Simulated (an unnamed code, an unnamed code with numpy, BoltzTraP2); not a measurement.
# MgSnO2 (invented, alpha-NaFeO2 type): deformation potentials from strained cells, part 2 of 2

Aim: how do the band edges of MgSnO2 (invented, alpha-NaFeO2 type) move and split under small strains? The cell was relaxed beforehand at this level; its volume lies 12.2 % over that of the starting entry.

unnamed code; DFT PBEsol, scalar-relativistic, plane waves, PAW.

So far. Step 5 (Strained cell: uniform, -0.5 %): The pressure is 1.90 GPa.

## Step 8: Strained cell: along z, +0.5 %

A stretch along z gives the potentials and stresses for that axis.

Input file input.yaml:

```yaml
crystal:
  lattice:
    - [1.5965796952, 0.9217857167, 5.7036435869]
    - [-1.5965796952, 0.9217857167, 5.7036435869]
    - [0.0, -1.8435714337, 5.7036435869]
  atoms:
    - { symbol: Mg, position: [1.0, 0.0, 0.0] }
    - { symbol: Sn, position: [0.5, 0.5, 0.5] }
    - { symbol: O, position: [0.2672818626, 0.2672818626, 0.2672818626] }
    - { symbol: O, position: [0.7327181374, 0.7327181374, 0.7327181374] }
kpoints:
  mp_grid: { grid: [12, 12, 12] }
hamiltonian:
  xc: pbesol
scf:
  occupations: { method: gaussian, width: 0.01 }
  n_extra_bands: 7
output:
  forces: true
  stress: true
  eigenvalues: true
  eigenstates:
    kpoints: [[0.0, 0.5, 0.5], [0.5, 0.0, 0.5], [0.5, 0.5, 0.0], [0.5, 0.5, 0.5]]
  write_potential: true
  volumetric_format: npy
relax:
  adjacent_minimum: "off"
  f_tol: 0.002
  max_steps: 30
```

Launch:

```bash
dft run input.yaml --threads 2 --pin off --max-ram 5120MiB --backend cpu --events-out ev --progress --plain --runs-dir out
```

Numbers of over 12 decimals in the logs are rounded to 6 here.

The program printed:

```text
[...]
Crystal: 4 atoms, lattice volume = 50.364 Å³
Basis set: ecut = 420 eV, 1003 PW (Γ), FFT grids on a1−a2, a2, −a2+a3, exchange–correlation on 48×90×48 points (8 copies of the dense FFT grid, shifted against one another)
Bands: 25, of which v1, the nominal top of the filled ones, is band 18 counted from 1 (17 counted from 0)
Symmetry: 12 space group operations
[...]
--- Relaxed structure (2 steps of the walk, 2 accepted, 0 SCFs on fresh bases) ---
  F+E_penalty+E_count = -8985.10407524 eV   max|allowed force component| = 1.434e-3 eV/Å
  atoms:
    - { symbol: Mg, position: [1.0, 0.0, 0.0] }
    - { symbol: Sn, position: [0.5, 0.5, 0.500000] }
    - { symbol: O, position: [0.267217, 0.267217, 0.267217] }
    - { symbol: O, position: [0.732783, 0.732783, 0.732783] }
[key lines of the parts left out:]
SCF converged after 6 iterations
Free energy (F): -8985.104075 eV
Fermi energy:    10.462496 eV
P = ⅓ Tr σ = -0.7242 GPa (-7.242 kbar)
```

Run time: 11 s. Hardware: 2 threads of Arm Neoverse V2, shared host; peak memory 0.47 GiB; 22 s of CPU time.

From the run's Fermi level; bands 1 to 18 are filled. Levels at the listed points:

```tsv
k1	k2	k3	band 16 (eV)	band 17 (eV)	band 18 (eV)	band 19 (eV)	band 20 (eV)	band 21 (eV)
0	0.5	0.5	-2.601	-2.289	-1.532	0.0406	5.466	5.827
0.5	0	0.5	-2.601	-2.289	-1.532	0.0406	5.466	5.827
0.5	0.5	0	-2.601	-2.289	-1.532	0.0406	5.466	5.827
0.5	0.5	0.5	-1.917	-1.917	-0.0393	1.261	6.755	8.604
```

## Step 9: Strained cell: along z, -0.5 %

The same strain reversed: the difference of the two runs gives the linear term.

Edit input.yaml of step 8 so:

```diff
@@ -2,5 +2,5 @@
   lattice:
-    - [1.5965796952, 0.9217857167, 5.7036435869]
-    - [-1.5965796952, 0.9217857167, 5.7036435869]
-    - [0.0, -1.8435714337, 5.7036435869]
+    - [1.5965796952, 0.9217857167, 5.6468909144]
+    - [-1.5965796952, 0.9217857167, 5.6468909144]
+    - [0.0, -1.8435714337, 5.6468909144]
   atoms:
```

The program printed:

```text
[...]
Crystal: 4 atoms, lattice volume = 49.863 Å³
Basis set: ecut = 420 eV, 1003 PW (Γ), FFT grids on a1−a2, a2, −a2+a3, exchange–correlation on 48×80×48 points (8 copies of the dense FFT grid, shifted against one another)
Bands: 25, of which v1, the nominal top of the filled ones, is band 18 counted from 1 (17 counted from 0)
Symmetry: 12 space group operations
[...]
--- Relaxed structure (2 steps of the walk, 2 accepted, 0 SCFs on fresh bases) ---
  F+E_penalty+E_count = -8985.10403602 eV   max|allowed force component| = 1.418e-3 eV/Å
  atoms:
    - { symbol: Mg, position: [1.0, 0.0, 0.0] }
    - { symbol: Sn, position: [0.5, 0.5, 0.5] }
    - { symbol: O, position: [0.267349, 0.267349, 0.267349] }
    - { symbol: O, position: [0.732651, 0.732651, 0.732651] }
[key lines of the parts left out:]
SCF converged after 6 iterations
Free energy (F): -8985.104036 eV
Fermi energy:    10.671156 eV
P = ⅓ Tr σ = 0.7471 GPa (7.471 kbar)
```

Run time: 11 s. Hardware: 2 threads; peak memory 0.47 GiB.

From the run's Fermi level; bands 1 to 18 are filled. Levels at the listed points:

```tsv
k1	k2	k3	band 16 (eV)	band 17 (eV)	band 18 (eV)	band 19 (eV)	band 20 (eV)	band 21 (eV)
0	0.5	0.5	-2.653	-2.384	-1.54	0.0461	5.448	5.817
0.5	0	0.5	-2.653	-2.384	-1.54	0.0461	5.448	5.817
0.5	0.5	0	-2.653	-2.384	-1.54	0.0461	5.448	5.817
0.5	0.5	0.5	-2.019	-2.019	-0.0449	1.212	6.725	8.54
```

## Step 10: Deformation potentials

Levels of different cells share no zero. Differences between bands need none; single edges are taken against a deep semicore band.

This step: DFT PBEsol, scalar-relativistic, plane waves, PAW (unnamed code with numpy post-processing).

Numbers from this step:

* modulus for uniform scaling (Voigt): 122.1 GPa
* conduction volume potential: 3.46 eV, from the deepest semicore band
* valence volume potential: 1.381 eV, from the deepest semicore band
* longitudinal constants: 179.6, 179.6, 275.8 GPa, along x, y and z of the run's Cartesian frame, ions relaxed
* effective acoustic potentials: 6.56, 4.01 eV, electrons and holes, as the scattering model takes them: the volume part, with a shear part where a uniaxial potential or b and d were obtained; below cubic symmetry the r.m.s. over the strain directions that were run, each counted once
* bulk modulus: 116.2 GPa
* volume deformation potential of the gap: 2.078 eV, dE_gap/dlnV
* pressure coefficient of the gap: -24.4 meV/GPa

Central differences at +-0.005; hydro per unit volume strain; mean over a degenerate set; potential at the nuclei: smooth potential under a Gaussian of 0.2 Å, mean over atoms; neither reference gives absolute potentials. Deformation, by row:

```tsv
strain	band	point	kx (Å⁻¹)	ky (Å⁻¹)	kz (Å⁻¹)	dE/d(strain), from the electrostatic potential at the nuclei (eV)	the same from the deepest semicore band (eV)	lowest branch less the mean (eV)	highest branch less the mean (eV)
hydro	conduction	F	0.984	0.568	-0.369	-	3.46	-	-
hydro	valence	T	0	0	-0.554	-	1.381	-	-
xx	conduction	F	0.984	0.568	-0.369	-	8.518	-	-
xx	conduction	F	0	-1.136	-0.369	-	5.904	-	-
xx	valence	T	0	0	-0.554	-	4.022	-	-
zz	conduction	F	0.984	0.568	-0.369	-	-5.117	-	-
zz	valence	T	0	0	-0.554	-	-4.007	-	-
```

One per cent more volume, by uniform scaling, moves the gap of 0.09 eV by +21 meV.

## Step 11: Summary of results

- modulus for uniform scaling (Voigt): 122.1 GPa
- conduction volume potential: 3.46 eV, from the deepest semicore band
- valence volume potential: 1.381 eV, from the deepest semicore band
- longitudinal constants: 179.6, 179.6, 275.8 GPa, along x, y and z of the run's Cartesian frame, ions relaxed
- effective acoustic potentials: 6.56, 4.01 eV, electrons and holes, as the scattering model takes them: the volume part, with a shear part where a uniaxial potential or b and d were obtained; below cubic symmetry the r.m.s. over the strain directions that were run, each counted once
- bulk modulus: 116.2 GPa
- volume deformation potential of the gap: 2.078 eV, dE_gap/dlnV
- pressure coefficient of the gap: -24.4 meV/GPa

The gap changes by 2.08 eV per unit of uniform volume strain, and by -24 meV per GPa of hydrostatic pressure. Uniform shrinking of the cell narrows the gap. Pressure strains the axes unevenly, so the pressure coefficient follows from the strain along each axis and is not the volume potential over the bulk modulus. Differences between bands need no reference. Shifts of a single edge depend on the reference, and the one used here is not absolute. Spin–orbit coupling is left out, which can shift and split bands of the heavier elements. The structure was built on a prototype and is not known to exist; its stability against other structures was not tested. Heavy hole masses rest on level differences of a few meV, which the changing plane-wave count disturbs at this cutoff; they can be off by a quarter. Below cubic symmetry pressure strains the axes unequally, so the pressure coefficient is built from the potentials along the axes and differs from −a/B.

[Launcher and loader lines and one remark on files are left out of these logs.]

[Logs are printed without paths, hosts, clocks, repeated set-up lines and the standing remarks that a program may print on its own settings, such as how far it seeks lower states.]

[Hosts, paths, dates, database ids (printed as entryN), source tags and the programs' standing remarks are cut or masked in the printed files.]
